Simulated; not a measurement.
Records of electronic-structure calculations. Some values are withheld and marked by numbers in brackets.

```
Photoemission of Si(111) with Li on 25 % of the top atoms and H on the rest
1.0
     7.67918    0.00000    0.00000
     3.83959    6.65036    0.00000
     0.00000    0.00000   24.85378
Li H Si
1 7 24
Direct
  0.00000 0.00000 0.72788
  0.50082 0.99836 0.68523
  0.99836 0.50082 0.68523
  0.50082 0.50082 0.68523
  0.00000 0.00000 0.28165
  0.50000 0.00000 0.28165
  0.00000 0.50000 0.28165
  0.50000 0.50000 0.28165
  0.00000 0.00000 0.63042
  0.50122 0.99757 0.62402
  0.99757 0.50122 0.62402
  0.50122 0.50122 0.62402
  0.83665 0.32671 0.59411
  0.33333 0.33333 0.59439
  0.83665 0.83665 0.59411
  0.32671 0.83665 0.59411
  0.83304 0.33392 0.49906
  0.33333 0.33333 0.49908
  0.83304 0.83304 0.49906
  0.33392 0.83304 0.49906
  0.16651 0.16651 0.46698
  0.66698 0.16651 0.46698
  0.16651 0.66698 0.46698
  0.66667 0.66667 0.46677
  0.16667 0.16667 0.37193
  0.66667 0.16667 0.37193
  0.16667 0.66667 0.37193
  0.66667 0.66667 0.37193
  0.00000 0.00000 0.34039
  0.50000 0.00000 0.34039
  0.00000 0.50000 0.34039
  0.50000 0.50000 0.34039
# method: DFT, PBE, plane-wave PAW, default files, scalar-relativistic
# program: unnamed code
# settings of one run: cutoff 420 eV, 3×3×1 k-mesh, Fermi-Dirac occupations, smearing width 0.02 eV, photon energies (21.2, 60, 400, 1486.7, 8047.8) eV, gaussian fwhm 0.15 eV, lorentzian fwhm at zero 0.1 eV, lorentzian slope 0.03 eV per eV, sample temperature 20 K, light unpolarised, analyser angle 45 deg from the beam (unpolarised) or the polarisation (linear), emission gaussian fwhm 0.5 eV, emission angle 30 deg from the normal, DOS method Gaussian, spectral half width 0.1 eV, supercell matrix ([2, 0, 0], [0, 2, 0], [0, 0, 1]), paw, dipole on, PAW set soft 2
# cost: 3 runs, 3.9 min in all on 4 threads of Arm Neoverse V2, shared host (the runs of this entry)
# notes: The program’s warnings: xc potential rough in thin density. Only the strongest levels a point were stored, too few to count surface states. The affinity uses the Kohn–Sham gap, which is too small, so the true affinity is lower and the true ionisation potential usually higher.
# ionisation potential: [1]
# electron affinity (Kohn–Sham): 1.00 eV (slab's lowest empty level against the upper vacuum)
```

**Question.** What are the withheld values?

[1] ionisation potential (LiSi24H7): 1.85 eV (upper face; lower face 4.70 eV). The valence top of Si(111) with Li on 25 % of the top atoms and H on the rest lies 1.85 eV (upper face; lower face 4.70 eV) below the vacuum and the lowest empty level 1.00 eV below the vacuum of the upper face.

[Logs are printed without paths, hosts, clocks, repeated set-up lines and the standing remarks that a program may print on its own settings, such as how far it seeks lower states.]

[Hosts, paths, dates, database ids (printed as entryN), source tags and the programs' standing remarks are cut or masked in the printed files.]

[Maps of the electrostatic potential energy from the program leave out the sawtooth potential of an applied field or a dipole correction, so their vacuum need not be flat; work functions include it.]
